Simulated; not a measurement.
# Gap against volume in random wurtzite alloy of AlN and GaN (72 atoms)

The cell holds 72 atoms: 27 Al, 36 N and 9 Ga. Its edges and angles: a = 9.479 Å, b = 9.480 Å, c = 10.104 Å, α = 90.0°, β = 90.0°, γ = 120.0°. It derives from AlN (wurtzite) and GaN, repeated 3×3×2. The starting structure: Wurtzite AlN, 3 x 3 x 2 conventional cells, 9 of 36 Al sites given to Ga at random (x = 0.250), lattice by Vegard's rule (a = 3.131 Å, c = 5.033 Å); not relaxed, displaced by a Gaussian of 0.02 Å.

Calculated with an electronic-structure code: Kohn-Sham DFT, PBE, PAW (set soft_2), plane waves; cutoff 420 eV, Γ point, fixed occupations. The relaxed cell was scaled evenly and the atoms were relaxed at each volume. The gap is that between the highest filled and the lowest empty Kohn-Sham level on the run's k-points.

| volume (Å³/atom) | gap (eV) |
| --- | --- |
| 9.8285 | 4.128 |
| 10.265 | 3.778 |
| 10.593 | ? |
| 10.921 | 3.288 |
| 11.248 | 3.055 |
| 11.576 | 2.836 |

**Question.** Fit a straight line in ln V to the rows given and interpolate to the withheld row.

**Working.**

A volume deformation potential makes the spacing linear in u = ln(V/V0), with V0 = 10.921 Å³ the relaxed volume; v is the spacing.

| u = ln(V/V0) | v (eV) |
| --- | --- |
| -0.105359 | 4.1282 |
| -0.0618757 | 3.7776 |
| 0 | 3.2882 |
| 0.0295590 | 3.0551 |
| 0.0582685 | 2.8361 |

With n = 5: mean u = -0.0158815, mean v = 3.41704, Σ(u − ū)² = 0.017937, Σ(u − ū)(v − v̄) = -0.14179. Slope b = -0.14179 / 0.017937 = -7.9047; intercept a = v̄ − b ū = 3.2915.

At the withheld volume u = -0.03046, and v = a + b u.

Prediction at 10.593: 3.532 eV. The run gave 3.532 eV, so the fit is high by 6.7e-4 eV (0.019 % of the value).

The slope, -7.90 eV, says that the spacing narrows on expansion. Among the rows given, the largest miss of the fit is at 11.576, by 0.0052 eV (0.40 % of the range of the table).

Limits: The table spans 16 % in volume, wide for a linear law. Semilocal functionals tend to put gaps under measured ones. Only the Γ point is sampled. The mesh needn't hold the band edges.

Measured cost of this study's runs, whether or not they are used above (PBE, Al3GaN4, 72 atoms, k-mesh 1×1×1, cutoff 420 eV), all on 4 threads of Arm Neoverse V1, shared host:

| run | runs | wall time |
| --- | --- | --- |
| SCF and DOS | 1 | 9.1 s |
| relaxation of atoms | 5 | 12 to 19 s each |

[Hosts, paths, dates, database ids (printed as entryN), source tags and the programs' standing remarks are cut or masked in the printed files.]
